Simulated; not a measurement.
# 1T-CdF2 monolayer in a perpendicular field

Aim: how the 1T-CdF2 monolayer screens a field along its normal, and what the field does to its bands. A positive field points along +c.

Program: an electronic-structure code. Level of theory: plane-wave DFT, PBE-D4, built-in PAW, in the first sound run; inputs show where later runs differ. Results are calculated unless marked as measured.

### 1. The structure

The cell holds 3 atoms: 2 F and 1 Cd. Its edges and angles: a = 2.723 Å, b = 2.723 Å, c = 20.334 Å, α = 90.0°, β = 90.0°, γ = 120.0°. Vacuum lies along c.

### 2. Relaxation

The starting cell is a guess, so the in-plane lattice and the atoms are relaxed first, with the slab cut off from its images along the normal. The program lengthens the vector along the normal by itself, so c and the volume that it reports differ from the typed ones.

The input, input.yaml:

```yaml
crystal:
  lattice:
    - [2.723288, 0.0, 0.0]
    - [-1.361644, 2.3584365898, 0.0]
    - [0.0, 0.0, 20.3338078953]
  atoms:
    - { symbol: F, position: [0.6666666667, 0.3333333333, 0.4426126206] }
    - { symbol: Cd, position: [0.0, 0.0, 0.5] }
    - { symbol: F, position: [0.3333333333, 0.6666666667, 0.5573873794] }
  periodic: [true, true, false]
kpoints:
  mp_grid: { grid: [12, 12, 1] }
hamiltonian:
  xc: pbe
  dispersion: d4
scf:
  occupations: { method: fermi_dirac, width: 0.05 }
  convergence: { dr2_threshold: 1.0e-09 }
relax:
  f_tol: 0.004
  max_steps: 90
  cell: {}
output:
  write_potential: true
  write_density: true
  volumetric_format: npy
```

Started as:

```
> dft run input.yaml --threads 2 --pin off --max-ram 3072MiB --backend cpu --events-out ev --progress --plain --runs-dir out
```

Numbers of over 12 decimals in the logs are rounded to 6 here.

The program printed:

```text
Warning: crystal.periodic: the lattice vector that does not repeat stood 0.000° off the slab's normal, 20.334 Å along it as the deck builds it. The run solves the slab on a vector along the normal, 28.468 Å long, with every atom where it was (on the deck's vector they left 18.00 Å outside them, and the widest stretch free of ions among them is 1.17 Å). A fractional position that the run reports is one of the run's ce [...]
Warning: relax.cell: scf.convergence.dr2_threshold = 1e-9 eV is looser than the 1.97209074521e-10 eV advised for a relaxation that steers and ends on the stress (1e-10 eV for each atom of the cell: 3, times the square of relax.cell.stress_2d_tol = 0.05 N/m over 12.3 Å (the atoms' height at the walk's start and 5 Å past either face), 4.054e-2 GPa, over a crystal's default 0.05). What an SCF threshold leaves in a stress goes as its square root, and in the free energy as the threshold itself, and one threshold admits the most on a small cell: [figures from the program's tests cut] Set scf.convergence.dr2_threshold to 1.97209074521e-10 eV or tighter. [rest of the remark cut]
crystal.periodic: the lattice vector that does not repeat stood 0.000° off the slab's normal, 20.334 Å along it as the deck builds it. The run solves the slab on a vector along the normal, 28.468 Å long, with every atom where it was (on the deck's vector they left 18.00 Å outside them, and the widest stretch free of ions among them is 1.17 Å). A fractional position that the run reports is one of the run's cell, which [...]
Engine: dft, aarch64-unknown-linux-gnu
Pseudopotentials: kind: paw
Pseudopotential: F, paw, valence charge 7, recommended cutoff 420 eV (normal), F.paw
Pseudopotential: Cd, paw, valence charge 20, recommended cutoff 420 eV (normal), Cd.paw
Functional definition: PBE
  parameter kappa = 0.804
  parameter beta = 0.066725
  exchange = pbe_x(kappa = kappa, mu = beta*pi^2/3)
  correlation = pbe_c(beta = beta)
Crystal: 3 atoms, lattice volume = 182.839 Å³
Basis set: ecut = 420 eV, 3605 PW (Γ), exchange–correlation on 40×40×384 points (8 copies of the dense FFT grid, shifted against one another)
Bands: 21, of which v1, the nominal top of the filled ones, is band 17 counted from 1 (16 counted from 0)
Symmetry: 12 space group operations
Space group: P-3m1 (ITA 164), of the structure as read, at distance tolerance 5.7e-5 Å
k-points: 19 of 144
Non-local potential: F, projectors of the file, l = 0: 2, l = 1: 2, l = 2: 1
Non-local potential: Cd, projectors of the file, l = 0: 3, l = 1: 2, l = 2: 2, l = 3: 1
PAW form: soft (Blöchl's): semilocal exchange-correlation on the pseudo side does not see the compensation charge
PAW one-centre angular grid: F, 110 points (default); XC on 64 Gauss nodes
PAW one-centre angular grid: Cd, 590 points (default); XC on 64 Gauss nodes
Initial density: superposition of atomic densities (neutral atoms: chi_scale 0, normalization atom), corrected by the library's trained network
Initial wavefunctions: pseudopotential atomic-orbital guess
Functional: x = pbe(κ = 0.804, μ = 0.219515), c = pbe(β = 0.066725)
SCF iter   1: F=—  HF=-9867.530446 eV  |F-HF|=—  |Δ(HF+E_count)|=         —  Δρ=3.91e-3  dr2=3.21e-2  ethr=1.77e-3  ⟨swp⟩=12.7  Hψ=3409  notcnv=0
preconditioner: auto → Resta (q_TF=auto, 2.061 Å⁻¹)  ε∞=1.6  [insulator: Δε(μ)=4.391 eV  Ē_g=17.548 eV  σ=0.050 eV  W_gap=1.00  n_scr=18 (ndim 8)  ℏωp=14.0 eV  f_vac=0.820  D(μ)=0.00/eV (n_scr^D=0)  ε∞_Penn≈1.6  vacuum switching on, ρ_ref=2.2e-2 e/Å³]
SCF iter   2: F=—  HF=-9867.519773 eV  |F-HF|=—  |Δ(HF+E_count)|=   1.07e-2  Δρ=1.86e-3  dr2=4.61e-3  ethr=9.43e-5  ⟨swp⟩=4.8  Hψ=1194  notcnv=0  defer=1
SCF iter   3: F=—  HF=-9867.518183 eV  |F-HF|=—  |Δ(HF+E_count)|=   1.59e-3  Δρ=5.29e-4  dr2=8.86e-4  ethr=1.35e-5  ⟨swp⟩=3.8  Hψ=1014  notcnv=0
SCF iter   4: F=—  HF=-9867.518066 eV  |F-HF|=—  |Δ(HF+E_count)|=   1.18e-4  Δρ=1.78e-4  dr2=1.18e-4  ethr=2.60e-6  ⟨swp⟩=3.9  Hψ=741  notcnv=0
SCF iter   5: F=—  HF=-9867.518192 eV  |F-HF|=—  |Δ(HF+E_count)|=   1.27e-4  Δρ=3.26e-5  dr2=3.90e-6  ethr=3.48e-7  ⟨swp⟩=4.1  Hψ=1060  notcnv=0
SCF iter   6: F=—  HF=-9867.518081 eV  |F-HF|=—  |Δ(HF+E_count)|=   1.11e-4  Δρ=6.92e-6  dr2=7.89e-8  ethr=1.15e-8  ⟨swp⟩=4.4  Hψ=1136  notcnv=0
SCF iter   7: F=—  HF=-9867.518174 eV  |F-HF|=—  |Δ(HF+E_count)|=   9.26e-5  Δρ=2.38e-6  dr2=9.42e-9  ethr=2.32e-10  ⟨swp⟩=3.4  Hψ=1050  notcnv=0
SCF iter   8: F=-9867.518174 eV  HF=-9867.518174 eV  |F-HF|=1.09e-11  |Δ(HF+E_count)|=   2.64e-9  Δρ=9.42e-7  dr2=8.53e-10  ethr=2.94e-12  ⟨swp⟩=10.3  Hψ=3672  notcnv=0
SCF 1 converged in 8 iterations: F = -9867.518174 eV  dr2 = 8.53e-10
  greatest PAW one-centre occupation: 1.002 electrons in one spin orbital (limit 2), on the Cd atom at site 1 (counted from 0), in its partial waves of l = 1
relax step   1: F+E_penalty+E_count = -9867.51817375 eV  Δ(F+E_penalty+E_count) = +0.000e0 eV  max|allowed force component| = 7.120e0 eV/Å  Δτ_max = 0.0000 Å  P = +59.715 N/m  Ω = 182.839 Å³  fix = [c, alpha, beta]  reactions: c +0.000 N/m  (8 SCF iters, accepted)
Crystal: 3 atoms, lattice volume = 200.684 Å³
Basis set: ecut = 420 eV, 3947 PW (Γ), exchange–correlation on 40×40×384 points (8 copies of the dense FFT grid, shifted against one another)
Initial density: handed on by an earlier stage of this run
Initial wavefunctions: those handed on with the density
iter 1 solved again at ethr=7.77e-4 eV; its pass at ethr=3.10e-3 eV (dr2=2.64e-1 eV) is discarded
SCF iter   1: F=—  HF=-9870.348557 eV  |F-HF|=—  |Δ(HF+E_count)|=         —  Δρ=1.40e-2  dr2=2.64e-1  ethr=7.77e-4  ⟨swp⟩=1.8  Hψ=3305  notcnv=0
preconditioner: auto → Resta (q_TF=auto, 2.029 Å⁻¹)  ε∞=1.7  [insulator: Δε(μ)=3.900 eV  Ē_g=16.416 eV  σ=0.050 eV  W_gap=1.00  n_scr=18 (ndim 8)  ℏωp=13.4 eV  f_vac=0.820  D(μ)=0.00/eV (n_scr^D=0)  ε∞_Penn≈1.7  vacuum switching on, ρ_ref=2.0e-2 e/Å³]
SCF iter   2: F=—  HF=-9870.249020 eV  |F-HF|=—  |Δ(HF+E_count)|=   9.95e-2  Δρ=3.29e-3  dr2=1.91e-2  ethr=7.77e-4  ⟨swp⟩=4.0  Hψ=850  notcnv=0
SCF iter   3: F=—  HF=-9870.243257 eV  |F-HF|=—  |Δ(HF+E_count)|=   5.76e-3  Δρ=1.47e-3  dr2=2.66e-3  ethr=5.60e-5  ⟨swp⟩=4.3  Hψ=1089  notcnv=0
SCF iter   4: F=—  HF=-9870.242866 eV  |F-HF|=—  |Δ(HF+E_count)|=   3.91e-4  Δρ=4.72e-4  dr2=1.94e-4  ethr=7.82e-6  ⟨swp⟩=3.1  Hψ=882  notcnv=0
SCF iter   5: F=—  HF=-9870.242995 eV  |F-HF|=—  |Δ(HF+E_count)|=   1.29e-4  Δρ=1.45e-4  dr2=2.31e-5  ethr=5.71e-7  ⟨swp⟩=3.6  Hψ=927  notcnv=0
SCF iter   6: F=—  HF=-9870.243012 eV  |F-HF|=—  |Δ(HF+E_count)|=   1.67e-5  Δρ=1.71e-5  dr2=2.29e-7  ethr=6.81e-8  ⟨swp⟩=3.2  Hψ=840  notcnv=0
[...]
relax step  13: F+E_penalty+E_count = -9872.21196923 eV  Δ(F+E_penalty+E_count) = -1.067e-1 eV  max|allowed force component| = 5.006e-3 eV/Å  Δτ_max = 0.0000 Å  P = +1.567 N/m  Ω = 292.287 Å³  fix = [c, alpha, beta]  reactions: c +0.000 N/m  stress off target by 1.57e0 N/m on what of the cell is left free  SCF on the basis re-selected at this cell (its energy is not comparable with the rows above)  (7 SCF iters)
relax step  14: F+E_penalty+E_count = -9872.22651786 eV  Δ(F+E_penalty+E_count) = -1.455e-2 eV  max|allowed force component| = 5.721e-3 eV/Å  Δτ_max = 0.0291 Å  P = +0.661 N/m  Ω = 300.234 Å³  energy of the carried Pulay correction = -4.838e-3 eV  fix = [c, alpha, beta]  reactions: c +0.000 N/m  (7 SCF iters, accepted)
relax step  15: F+E_penalty+E_count = -9872.22606377 eV  Δ(F+E_penalty+E_count) = +4.541e-4 eV  max|allowed force component| = 2.173e-3 eV/Å  Δτ_max = 0.0266 Å  P = -0.058 N/m  Ω = 307.165 Å³  energy of the carried Pulay correction = -1.006e-2 eV  fix = [c, alpha, beta]  reactions: c -0.000 N/m  (8 SCF iters, accepted)
relax step  16: F+E_penalty+E_count = -9872.22649065 eV  Δ(F+E_penalty+E_count) = -4.269e-4 eV  max|allowed force component| = 3.190e-4 eV/Å  Δτ_max = 0.0015 Å  P = -0.001 N/m  Ω = 306.681 Å³  energy of the carried Pulay correction = -9.663e-3 eV  fix = [c, alpha, beta]  reactions: c -0.000 N/m  (5 SCF iters, accepted)
relax step  17: F+E_penalty+E_count = -9872.23724770 eV  Δ(F+E_penalty+E_count) = -1.076e-2 eV  max|allowed force component| = 8.175e-4 eV/Å  Δτ_max = 0.0000 Å  P = +0.081 N/m  Ω = 306.681 Å³  fix = [c, alpha, beta]  reactions: c +0.000 N/m  stress off target by 8.13e-2 N/m on what of the cell is left free  SCF on the basis re-selected at this cell (its energy is not comparable with the rows above)  (6 SCF iters)
relax step  18: F+E_penalty+E_count = -9872.23692536 eV  Δ(F+E_penalty+E_count) = +3.223e-4 eV  max|allowed force component| = 2.000e-4 eV/Å  Δτ_max = 0.0026 Å  P = +0.003 N/m  Ω = 307.432 Å³  energy of the carried Pulay correction = -3.899e-4 eV  fix = [c, alpha, beta]  reactions: c +0.000 N/m  (7 SCF iters, accepted)
iter 1 solved again at ethr=6.14e-7 eV; its pass at ethr=3.10e-3 eV (dr2=2.09e-4 eV) is discarded
SCF iter   1: F=—  HF=-9872.237210 eV  |F-HF|=—  |Δ(HF+E_count)|=         —  Δρ=1.27e-5  dr2=5.43e-8  ethr=6.14e-7  ⟨swp⟩=4.3  Hψ=4082  notcnv=0
eigensolver tolerance schedule: the retry pair's looser diagonalisation over-reported the residual by 3839.28 of it (diagonalisation noise at 3.17 of the residual, at the tolerance the schedule requests for it); recorded, not acted on — ethr = c·dr2/N_el stays at c = 1.0e-1
preconditioner: auto → none  [insulator: Δε(μ)=3.885 eV  Ē_g=14.565 eV  σ=0.050 eV  W_gap=1.00  n_scr=16 (ndim 8)  ℏωp=10.8 eV  f_vac=0.838  D(μ)=0.00/eV (n_scr^D=0)  ε∞_Penn≈1.5]
SCF iter   2: F=—  HF=-9872.237322 eV  |F-HF|=—  |Δ(HF+E_count)|=   1.12e-4  Δρ=5.82e-6  dr2=2.10e-8  ethr=1.60e-10  ⟨swp⟩=4.2  Hψ=1207  notcnv=0
SCF iter   3: F=—  HF=-9872.237344 eV  |F-HF|=—  |Δ(HF+E_count)|=   2.18e-5  Δρ=3.13e-6  dr2=5.72e-9  ethr=6.18e-11  ⟨swp⟩=3.4  Hψ=742  notcnv=0
iter 4 met the thresholds in force, and the SCF goes on: an eigenvalue changes by 4.64 meV, over its tolerance of 1.02 meV (output.eigenvalues, Limitations)
SCF iter   4: F=-9872.237355 eV  HF=-9872.237355 eV  |F-HF|=3.42e-7  |Δ(HF+E_count)|=   1.07e-5  Δρ=3.23e-7  dr2=9.26e-11  ethr=2.94e-12  ⟨swp⟩=15.3  Hψ=3594  notcnv=0
iter 5 met the thresholds in force, and the SCF goes on: an eigenvalue changes by 7.93 meV, over its tolerance of 1.01 meV (output.eigenvalues, Limitations)
SCF iter   5: F=-9872.237355 eV  HF=-9872.237355 eV  |F-HF|=9.82e-8  |Δ(HF+E_count)|=   2.44e-7  Δρ=7.95e-8  dr2=4.45e-12  ethr=1.00e-12  ⟨swp⟩=9.1  Hψ=2467  notcnv=0
Mixer restart at iter 5: flushing history
SCF iter   6: F=-9872.237355 eV  HF=-9872.237355 eV  |F-HF|=3.64e-12  |Δ(HF+E_count)|=   9.81e-8  Δρ=2.00e-8  dr2=1.22e-12  ethr=1.00e-12  ⟨swp⟩=8.5  Hψ=2326  notcnv=0
SCF 19 converged in 6 iterations: F = -9872.237355 eV  dr2 = 1.22e-12
relax step  19: F+E_penalty+E_count = -9872.23735535 eV  Δ(F+E_penalty+E_count) = -4.300e-4 eV  max|allowed force component| = 1.537e-4 eV/Å  Δτ_max = 0.0000 Å  P = +0.006 N/m  Ω = 307.432 Å³  fix = [c, alpha, beta]  reactions: c +0.000 N/m  stress off target by 5.65e-3 N/m on what of the cell is left free  SCF on the basis re-selected at this cell (its energy is not comparable with the rows above)  (6 SCF iters)
basis re-selected at this cell: Δ(F+E_penalty+E_count) = -4.300e-4 eV, ΔP = +0.003 N/m vs the last step (what re-selecting the basis moved, of the pressure what is left beyond the Pulay correction that the steps carried, after the strain that the cell walked since its last selection, with what the two solves' SCF thresholds leave and, on support functions, any second-order correction that the steps lacked; it is no m [...]
WARN: The output density's exchange-correlation potential varies sharply where the density is thin. Do not read a vacuum level from v_tot or v_xc, or from such a field of the output density. On a cell that repeats whose density bears no net charge and no dipole along the vacuum's axis use v_es (v_loc + v_h of the components); under efield.dipole_correction with no amplitude use v_es + v_field, which holds any externa [...]
SCF converged after 6 iterations
an eigenvalue changed by more than its tolerance at an iteration that met the thresholds in force, so the SCF went on 2 times, its first undamped step at iteration 5: the last check found none over its tolerance
Free energy (F): -9872.237355 eV
Harris-Foulkes:  -9872.237355 eV  (|F-HF|=3.64e-12)
Internal energy: -9872.237355 eV  (E = F + TS)
E sigma→0 (E₀):  -9872.237355 eV
Fermi energy:    -6.786805 eV
--- Per-component energies (eV) ---
  E_band       = -995.926959
  E_kinetic    = 916.628547
  E_local      = -64575.313276  (includes V_loc(G=0)·N_el)
  E_nonlocal   = 183.661826
  E_hartree    = 31790.054202
  E_xc         = -334.672228
  E_vxc        = -423.887698  (∫ρ·V_xc dr)
  E_paw        = -4487.279153  (= ΣΔE_a)
  E_vpaw       = -677.128809  (= ΣTr[D̂ρ^β])
  E_aug_tail   = 0.004135  (compensation charges beyond the density's cutoff)
  E_ewald      = 26634.961172
  E_disp       = -0.282578  (pairwise vdW)
  E_smearing   = -0.000000  (= −TS)
  E_closure    = 0.000000  (closes the sum)
  Σ components = -9872.237355   (vs F -9872.237355, Δ=0.00e0)
--- Forces (eV/Å), atoms counted from 1 ---
  atom   1  F      0.00000000    -0.00000000     0.00015365
  atom   2  Cd    -0.00000000    -0.00000000     0.00000000
  atom   3  F     -0.00000000     0.00000000    -0.00015365
  max |Σ_I F_I| component: 2.71e-20 eV/Å
--- 2D stress c σ (N/m, compression-positive) ---
        0.005648       0.000000       0.000000
        0.000000       0.005648      -0.000000
        0.000000      -0.000000       0.000000
  P = ½ c Tr σ = 0.0056 N/m
--- Band table (eV; the first three rows and the last of 19) ---
  k-point 0: bands = [... 13 lower, -9.9941, -9.6524, -8.8109, -8.8109, -4.9262, -1.5261 (-1.5261°), -0.0997, 0.1857]
  k-point 1: bands = [... 13 lower, -9.9653, -9.6228, -8.9071, -8.8278, -4.7300, -1.3878 (-1.3878°), 0.0048, 0.3017]
  k-point 2: bands = [... 13 lower, -10.0068, -9.5514, -9.1425, -8.8604, -4.1941, -1.0010 (-1.0010°), 0.3157, 0.6465]
  k-point 18: bands = [... 13 lower, -10.5695, -10.3206, -9.0859, -9.0859, -0.9354, 2.1722, 2.2985, 2.2985]
  ° read free of the cell's end (the report's vacuum.weakly_bound_levels)
--- Relaxed structure (15 steps of the walk, 15 accepted, 4 SCFs on fresh bases) ---
  F+E_penalty+E_count = -9872.23735535 eV   max|allowed force component| = 1.537e-4 eV/Å   (the final SCF, on the basis selected at the relaxed cell)
  cell:  # Å, volume = 307.4319 Å³
    - [3.531292, 0.0, 0]
    - [-1.765646, 3.058188, 0]
    - [0, 0, 28.467616]
  atoms:
    - { symbol: F, position: [0.666667, 0.333333, 0.321828] }
    - { symbol: Cd, position: [0, 0, 0.357139] }
    - { symbol: F, position: [0.333333, 0.666667, 0.392451] }
```

It took 69 s on 2 threads of Arm Neoverse V2, shared host; peak memory 0.52 GiB; 1.9 min of CPU time.

Step by step:

```tsv
step	energy less that of the first step (eV)	largest force component (eV/Å)	volume (Å³)
1	0.0000	7.1204	182.84
2	-2.7249	2.2907	200.68
3	-3.5449	0.7531	220.07
4	-3.8222	0.0969	240.06
5	-3.8297	0.0061	245.62
6	-3.8303	0.0029	244.92
7*	-4.2383	0.0248	244.92
8	-4.4695	0.0684	263.37
9	-4.5870	0.0290	285.20
10	-4.5849	0.0133	293.66
11	-4.5872	0.0083	292.27
12	-4.5871	0.0006	292.29
13*	-4.6938	0.0050	292.29
14	-4.7083	0.0057	300.23
15	-4.7079	0.0022	307.17
16	-4.7083	0.0003	306.68
17*	-4.7191	0.0008	306.68
18	-4.7188	0.0002	307.43
19*	-4.7192	0.0002	307.43
```

Relaxation steps marked * repeat the geometry before them on a plane-wave basis chosen anew for their cell, so energy and pressure can jump there.

Forces are held to the 12 operations that the run works with; a distortion that breaks them can't arise in this run.

```tsv
cell as run	before	after	change
a (Å)	2.723	3.531	+29.7 %
b (Å)	2.723	3.531	+29.7 %
```

The atoms that moved most (Å, along periodic axes as changes of fractional coordinates times the final cell, across vacuum about the mean position):

```tsv
atom	dx	dy	dz	length
F3	0.000	0.000	-0.162	0.162
F1	0.000	0.000	0.162	0.162
```

The relaxed structure:

```xyz
3
Lattice="3.5313 0.0000 0.0000 -1.7656 3.0582 0.0000 0.0000 0.0000 28.4676" Properties=species:S:1:pos:R:3
F     1.7656    1.0194    9.1617
Cd    0.0000    0.0000   10.1669
F     0.0000    2.0388   11.1721
```

Numbers from this step:

```yaml
gap_on_the_k_mesh: 3.885 eV
```

The lattice constant a goes from 2.723 to 3.531 Å.

(Part 1 of 4 ends here.)

[Logs are printed without paths, hosts, clocks, repeated set-up lines and the standing remarks that a program may print on its own settings, such as how far it seeks lower states.]

[Hosts, paths, dates, database ids (printed as entryN), source tags and the programs' standing remarks are cut or masked in the printed files.]

[Maps of the electrostatic potential energy from the program leave out the sawtooth potential of an applied field or a dipole correction, so their vacuum need not be flat; planar profiles and work functions include it.]
